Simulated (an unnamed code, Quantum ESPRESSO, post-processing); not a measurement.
# Al2O2, 1 layer in a field-effect set-up, part 4 of 7

How rigid are the bands of Al2O2, 1 layer under field-effect doping?

Quantum ESPRESSO 7.5; plane-wave DFT, PBE, GBRV ultrasoft pseudopotentials; geometry by the unnamed code with PAW datasets.

So far. Step 3 (Self-consistent run: neutral sheet, no gate): The run needed 20 iterations to bring the estimated error under 1e-07 Ry. Step 6 (Bands along a path: neutral sheet, no gate): Along this path the valence top lies at K and the conduction bottom at M.

### 7. Ground state: charge -0.0152 e against a gate

gate = .true. adds a charged plate at zgate that balances tot_charge; a barrier (block_1 to block_2, block_height) keeps the electrons off it, and dipfield leaves the far side free of field. Negative tot_charge adds electrons. The total energies that the log prints beside a gate are not used here.

g1.in reads:

```
&control
  prefix = 'g1'
  outdir = './out'
  pseudo_dir = './pseudo'
  calculation = 'scf'
  tprnfor = .true.
  tefield = .true.
  dipfield = .true.
  gate = .true.
/
&system
  ibrav = 0
  nat = 4
  ntyp = 2
  ecutwfc = 40
  ecutrho = 200
  occupations = 'smearing'
  smearing = 'fd'
  degauss = 0.004
  edir = 3
  emaxpos = 0.210468
  eopreg = 0.01
  eamp = 0.0
  zgate = 0.222468
  block = .true.
  block_1 = 0.145755
  block_2 = 0.299181
  block_height = 2.0
  tot_charge = -0.0152
  nbnd = 15
/
&electrons
  conv_thr = 1e-07
  mixing_beta = 0.4
  electron_maxstep = 120
  mixing_mode = 'local-TF'
  startingpot = 'file'
/
ATOMIC_SPECIES
  O   15.9990  o_pbe_v1.2.uspp.F.UPF
  Al  26.9815  al_pbe_v1.uspp.F.UPF
CELL_PARAMETERS angstrom
  2.96592489609764 0.00000000000000 0.00000000000000
  -1.48296244804882 2.56856630573727 0.00000000000000
  0.00000000000000 0.00000000000000 26.07114263470000
ATOMIC_POSITIONS crystal
  O   0.333333333333 0.666666666667 0.424304947849
  Al  -0.000000000000 -0.000000000000 0.449719284111
  Al  0.000000000000 -0.000000000000 0.550280710080
  O   0.333333333333 0.666666666667 0.575695057960
K_POINTS automatic
  12 12 1 0 0 0
```

Run with:

```bash
> cp -r out/g0.save out/g1.save
> OMP_NUM_THREADS=1 mpirun -n 2 pw.x -nk 2 -in g1.in > g1.out
```

What it wrote:

```text
[banner, memory and clock lines left out]
Program PWSCF v.7.5 starts
[citation notice left out]

[...]
Message from routine setup:
[...]
bravais-lattice index     =            0
     lattice parameter (alat)  =       5.6048  a.u.
     unit-cell volume          =    1340.3172 (a.u.)^3
     number of atoms/cell      =            4
     number of atomic types    =            2
     number of electrons       =        18.02
     number of Kohn-Sham states=           15
     kinetic-energy cutoff     =      40.0000  Ry
     charge density cutoff     =     200.0000  Ry
     scf convergence threshold =      1.0E-07
     mixing beta               =       0.4000
     number of iterations used =            8  local-TF  mixing
     Exchange-correlation= SLA  PW   PBE  PBE
                           (   1   4   3   4   0   0   0)

[...]
PseudoPot. # 1 for O  read from file:
     ./pseudo/o_pbe_v1.2.uspp.F.UPF
     Pseudo is Ultrasoft + core correction, Zval =  6.0
     Generated by new atomic code, or converted to UPF format
     Using radial grid of  737 points,  5 beta functions with:
                l(1) =   0
                l(2) =   0
                l(3) =   1
                l(4) =   1
                l(5) =   2
     Q(r) pseudized with  8 coefficients,  rinner =    0.900   0.900   0.900
                                                       0.900   0.900

     PseudoPot. # 2 for Al read from file:
     ./pseudo/al_pbe_v1.uspp.F.UPF
     Pseudo is Ultrasoft + core correction, Zval =  3.0
     Generated by new atomic code, or converted to UPF format
     Using radial grid of  893 points,  3 beta functions with:
                l(1) =   0
                l(2) =   1
                l(3) =   2
     Q(r) pseudized with  8 coefficients,  rinner =    0.900   0.900   0.900
                                                       0.900   0.900

     atomic species   valence    mass     pseudopotential
     O                 6.00    15.99900     O ( 1.00)
     Al                3.00    26.98150     Al( 1.00)

      6 Sym. Ops. (no inversion) found

                                    s                        frac. trans.

      isym =  1     identity

 cryst.   s( 1) = (     1          0          0      )
                  (     0          1          0      )
                  (     0          0          1      )

 cart.    s( 1) = (  1.0000000  0.0000000  0.0000000 )
                  (  0.0000000  1.0000000  0.0000000 )
                  (  0.0000000  0.0000000  1.0000000 )

      isym =  2     120 deg rotation - cryst. axis [0,0,1]

 cryst.   s( 2) = (     0          1          0      )
                  (    -1         -1          0      )
                  (     0          0          1      )

 cart.    s( 2) = ( -0.5000000 -0.8660254  0.0000000 )
                  (  0.8660254 -0.5000000  0.0000000 )
                  (  0.0000000  0.0000000  1.0000000 )

      isym =  3     120 deg rotation - cryst. axis [0,0,-1]

 cryst.   s( 3) = (    -1         -1          0      )
                  (     1          0          0      )
                  (     0          0          1      )

 cart.    s( 3) = ( -0.5000000  0.8660254  0.0000000 )
                  ( -0.8660254 -0.5000000  0.0000000 )
                  (  0.0000000  0.0000000  1.0000000 )

      isym =  4     inv. 180 deg rotation - cart. axis [1,0,0]

 cryst.   s( 4) = (    -1          0          0      )
                  (     1          1          0      )
                  (     0          0          1      )

 cart.    s( 4) = ( -1.0000000  0.0000000  0.0000000 )
                  (  0.0000000  1.0000000  0.0000000 )
                  (  0.0000000  0.0000000  1.0000000 )

      isym =  5     inv. 180 deg rotation - cryst. axis [0,1,0]

 cryst.   s( 5) = (     1          1          0      )
                  (     0         -1          0      )
                  (     0          0          1      )

 cart.    s( 5) = (  0.5000000  0.8660254  0.0000000 )
                  (  0.8660254 -0.5000000  0.0000000 )
                  (  0.0000000  0.0000000  1.0000000 )

      isym =  6     inv. 180 deg rotation - cryst. axis [1,1,0]

 cryst.   s( 6) = (     0         -1          0      )
                  (    -1          0          0      )
                  (     0          0          1      )

 cart.    s( 6) = (  0.5000000 -0.8660254  0.0000000 )
                  ( -0.8660254 -0.5000000  0.0000000 )
                  (  0.0000000  0.0000000  1.0000000 )

[...]
number of k points=    19  Fermi-Dirac smearing, width (Ry)=  0.0040
[...]
Dense  grid:    64217 G-vectors     FFT dimensions: (  25,  25, 225)

     Smooth grid:    45895 G-vectors     FFT dimensions: (  24,  24, 200)

     Adding charged plate to compensate the charge of the system - add_gatefield
     see PRB 89, 245406 (2014), works only for 2D systems perpendicular to z
                                i.e. 3rd lattice vector is (0,0,c)

        prefactor of the potential in [Ha a.u.]:    -0.003511
               position of the gate within cell:     0.22247
         ion-gate + gate-gate contribution to the total energy:    -1.218534
                         gate-gate contribution:     0.000438

        Adding potential to prevent charge spilling into region of the gate
[...]
[...]
------------------
[...]
negative rho (up, down):  1.264E-03 0.000E+00

[...]
Dipole               -0.1272 Ry au,         -0.3234 Debye
[...]
total energy              =     -79.42309600 Ry
     estimated scf accuracy    <       0.00001094 Ry

[...]
iteration #  9     ecut=    40.00 Ry     beta= 0.40
[...]
[...]
------------------
[...]
negative rho (up, down):  5.968E-04 0.000E+00

[...]
Dipole               -0.1383 Ry au,         -0.3516 Debye
[...]
total energy              =     -79.42308640 Ry
     estimated scf accuracy    <       0.00000201 Ry

     iteration # 10     ecut=    40.00 Ry     beta= 0.40
[...]
[...]
------------------
[...]
negative rho (up, down):  5.408E-04 0.000E+00

[...]
Dipole               -0.1391 Ry au,         -0.3534 Debye
[...]
total energy              =     -79.42308649 Ry
     estimated scf accuracy    <       0.00000029 Ry

     iteration # 11     ecut=    40.00 Ry     beta= 0.40
[...]
[...]
------------------
[...]
negative rho (up, down):  4.980E-04 0.000E+00

[...]
Dipole               -0.1398 Ry au,         -0.3553 Debye
[...]
total energy              =     -79.42308654 Ry
     estimated scf accuracy    <       0.00000010 Ry

     iteration # 12     ecut=    40.00 Ry     beta= 0.40
[...]
[...]
------------------
[...]
negative rho (up, down):  4.855E-04 0.000E+00

[...]
Dipole               -0.1403 Ry au,         -0.3565 Debye
[...]
End of self-consistent calculation

          k = 0.0000 0.0000 0.0000 (  5775 PWs)   bands (ev):

   -22.4547 -22.3225  -9.3484  -7.2561  -6.4115  -6.4115  -6.2938  -6.2938
    -4.2301  -0.1625   2.0341   2.7956   3.1860   3.8584   4.2334

     occupation numbers
     1.0000   1.0000   1.0000   1.0000   1.0000   1.0000   1.0000   1.0000
     1.0000   0.0012   0.0000   0.0000   0.0000   0.0000   0.0000

          k = 0.0000 0.0962 0.0000 (  5763 PWs)   bands (ev):

   -22.4001 -22.2688  -9.2584  -7.1983  -6.7355  -6.6137  -6.4615  -6.3436
    -4.0659   0.1725   2.2325   2.9582   3.3377   3.9853   4.3909

     occupation numbers
     1.0000   1.0000   1.0000   1.0000   1.0000   1.0000   1.0000   1.0000
     1.0000   0.0000   0.0000   0.0000   0.0000   0.0000   0.0000

[...]
the Fermi energy is    -0.5300 ev

!    total energy              =     -79.42308654 Ry
     estimated scf accuracy    <       0.00000004 Ry
     smearing contrib. (-TS)   =      -0.00013674 Ry
     internal energy E=F+TS    =     -79.42294980 Ry

     The total energy is F=E-TS. E is the sum of the following terms:
     one-electron contribution =    -732.89572247 Ry
     hartree contribution      =     371.51487988 Ry
     xc contribution           =     -23.47976420 Ry
     ewald contribution        =     306.65600609 Ry
     electric field correction =       0.00018446 Ry
     gate field correction     =      -1.21853355 Ry

     convergence has been achieved in  12 iterations

     negative rho (up, down):  4.855E-04 0.000E+00

     Forces acting on atoms (cartesian axes, Ry/au):

     atom    1 type  1   force =     0.00000000    0.00000000   -0.00834781
     atom    2 type  2   force =     0.00000000    0.00000000    0.00975102
     atom    3 type  2   force =     0.00000000    0.00000000   -0.00299949
     atom    4 type  1   force =     0.00000000    0.00000000    0.00159629
     The non-local contrib.  to forces
     atom    1 type  1   force =     0.00000000    0.00000000    0.74949414
     atom    2 type  2   force =     0.00000000   -0.00000000   -0.10921719
     atom    3 type  2   force =     0.00000000   -0.00000000    0.10435109
     atom    4 type  1   force =     0.00000000    0.00000000   -0.78812046
     The ionic contribution  to forces
     atom    1 type  1   force =     0.00000000   -0.00000000  -22.51530109
     atom    2 type  2   force =    -0.00000000    0.00000000   -4.87069749
     atom    3 type  2   force =    -0.00000000    0.00000000    4.87069615
     atom    4 type  1   force =     0.00000000   -0.00000000   22.51530244
     The local contribution  to forces
     atom    1 type  1   force =     0.00000000   -0.00000000   21.71989905
     atom    2 type  2   force =     0.00000000    0.00000000    4.96199449
     atom    3 type  2   force =    -0.00000000    0.00000000   -4.98527649
     atom    4 type  1   force =     0.00000000   -0.00000000  -21.75691192
     The core correction contribution to forces
     atom    1 type  1   force =     0.00000000   -0.00000000   -0.00315754
     atom    2 type  2   force =     0.00000000   -0.00000000    0.00831977
     atom    3 type  2   force =     0.00000000   -0.00000000   -0.00786723
     atom    4 type  1   force =     0.00000000   -0.00000000    0.00343685
     The Hubbard contrib.    to forces
     atom    1 type  1   force =     0.00000000    0.00000000    0.00000000
     atom    2 type  2   force =     0.00000000    0.00000000    0.00000000
     atom    3 type  2   force =     0.00000000    0.00000000    0.00000000
     atom    4 type  1   force =     0.00000000    0.00000000    0.00000000
     The SCF correction term to forces
     atom    1 type  1   force =    -0.00000000    0.00000000   -0.00019868
     atom    2 type  2   force =     0.00000000   -0.00000000   -0.00004324
     atom    3 type  2   force =     0.00000000    0.00000001   -0.00006138
     atom    4 type  1   force =    -0.00000000    0.00000000   -0.00027184

     Gate contribution to forces:
     atom    1 type  1   force =     0.00000000   -0.00000000    0.02512117
     atom    2 type  2   force =     0.00000000   -0.00000000    0.01148997
     atom    3 type  2   force =     0.00000000   -0.00000000    0.00725366
     atom    4 type  1   force =     0.00000000   -0.00000000    0.01236608

     Total force =     0.013278     Total SCF correction =     0.000345

[...]
```

Hardware: 2 MPI ranks of Arm Neoverse V1, shared host.

Read from the output:

```
Fermi energy : -0.53 eV
```

Routines nest. By routine:

```csv
routine,calls
PWSCF,1
electrons,1
c_bands,12
cegterg,120
h_psi,705
fftw,13180
vloc_psi,705
mix_rho,12
sum_band,12
ffts,1378
sum_band:loo,12
newd,13
addusdens,12
calbec,865
```

The run needed 12 iterations to bring the estimated error under 1e-07 Ry.

### 8. Density by pp.x

g1.rho.in reads:

```
&inputpp
  prefix = 'g1'
  outdir = './out'
  filplot = 'g1.rho.dat'
  plot_num = 0
/
```

Run with:

```bash
> OMP_NUM_THREADS=1 mpirun -n 2 pp.x -in g1.rho.in > g1.rho.out
```

The job ended (2 MPI ranks).

This step gave:

| Property | Result |
| --- | --- |
| electrons by integration | 18.02 e |

The density integrates to 18.015 electrons, as the 18.02 of the input ask.

### 9. Potential by pp.x

The potential should show the barrier, the kink at the plate, the step of the dipole correction and a flat far side.

g1.pot.in reads:

```
&inputpp
  prefix = 'g1'
  outdir = './out'
  filplot = 'g1.pot.dat'
  plot_num = 11
/
```

Run with:

```bash
> OMP_NUM_THREADS=1 mpirun -n 2 pp.x -in g1.pot.in > g1.pot.out
```

What it wrote:

```text
[banner, memory and clock lines left out]
Program POST-PROC v.7.5 starts
[citation notice left out]

[...]
./out/g1.save/

[...]
negative rho (up, down):  4.855E-04 0.000E+00

     Adding external electric field

     Computed dipole along edir(3) :
        Dipole               -0.1403 Ry au,         -0.3565 Debye
        Dipole field         -0.0013 Ry au,

        Potential amp.        0.1283 Ry
        Total length         48.7746 bohr

     Calling punch_plot, plot_num =  11

     Adding external electric field

     Computed dipole along edir(3) :
        Dipole               -0.1403 Ry au,         -0.3565 Debye
        Dipole field         -0.0013 Ry au,

        Potential amp.        0.1283 Ry
        Total length         48.7746 bohr

     Writing data to file  g1.pot.dat
     Message from routine chdens:
     namelist plot not found or invalid, exiting
```

Hardware: 2 MPI ranks.

Electrostatic potential energy of an electron, with the sawtooth; zero at the Fermi level. The potential energy, planar mean by z:

```csv
z (Å),"potential energy, planar mean (eV)"
0.0,3.68
0.5,3.68
1.0,3.68
1.5,3.68
2.0,3.68
2.5,3.68
3.0,3.68
3.5,3.68
4.0,24.6
4.5,30.9
5.0,30.9
5.5,30.7
6.0,29.2
6.5,29.4
7.0,29.6
7.5,29.7
8.0,2.71
8.5,2.88
9.0,3.04
9.5,3.11
10.0,2.65
10.5,-0.992
11.0,-14.0
11.5,-16.4
12.0,-12.4
12.5,-3.23
13.0,0.723
13.5,-2.24
14.0,-11.2
14.5,-16.0
15.0,-15.2
15.5,-2.16
16.0,2.74
16.5,3.51
17.0,3.64
17.5,3.67
18.0,3.68
18.5,3.68
19.0,3.68
19.5,3.68
20.0,3.68
20.5,3.68
21.0,3.68
21.5,3.68
22.0,3.68
22.5,3.68
23.0,3.68
23.5,3.68
24.0,3.68
24.5,3.68
25.0,3.68
25.5,3.68
```

### 10. Induced charge

The planar mean oscillates, so the rows of the table below give means over windows of 1 Å about each position, cut where the curve ends. Its maxima inside the range that stand out by 2 % of the span (Å: e/Å³): 10.3: 0.00140, 11.2: 5.7e-4, 12.6: 6.9e-4, 14.5: 9.1e-5. Its minima: 10.9: 2.0e-4, 11.7: -4.5e-4, 13.7: -1.4e-4, 15.1: -7.6e-5.

Table of planar mean by z; means over each step:

```csv
z (Å),planar mean (e/Å³)
5,-1.1e-8
6,-1.9e-7
7,-3.1e-6
8,2.6e-6
9,1.7e-4
10,0.00101
11,4.9e-4
12,-1.8e-6
13,3.6e-4
14,-4.6e-5
15,5.0e-6
16,6.2e-6
17,-8.0e-7
18,-3.1e-7
19,-4.5e-8
```

Running integral, electrons below z against z:

```csv
z (Å),"running integral, electrons below z (e/Å²)"
6.0,-5.7e-8
6.5,-2.4e-7
7.0,-1.0e-6
7.5,-3.8e-6
8.0,-7.1e-6
8.5,1.2e-6
9.0,4.8e-5
9.5,2.0e-4
10.0,6.0e-4
10.5,0.00125
11.0,0.00151
11.5,0.00167
12.0,0.00150
12.5,0.00171
13.0,0.00199
13.5,0.00203
14.0,0.00198
14.5,0.00199
15.0,0.00200
15.5,0.00199
16.0,0.00200
16.5,0.00200
17.0,0.00200
17.5,0.00200
18.0,0.00200
18.5,0.00200
19.0,0.00200
19.5,0.00200
20.0,0.00200
20.5,0.00200
21.0,0.00200
21.5,0.00200
22.0,0.00200
22.5,0.00200
23.0,0.00200
23.5,0.00200
24.0,0.00200
24.5,0.00200
25.0,0.00200
25.5,0.00200
```

(Continued in part 5 of 7.)

[Logs are printed without paths, hosts, clocks, repeated set-up lines and the standing remarks that a program may print on its own settings, such as how far it seeks lower states.]

[Hosts, paths, dates, database ids (printed as entryN), source tags and the programs' standing remarks are cut or masked in the printed files.]

[Maps of the electrostatic potential energy from the unnamed code leave out the sawtooth potential of an applied field or a dipole correction, so their vacuum need not be flat; planar profiles and work functions include it.]
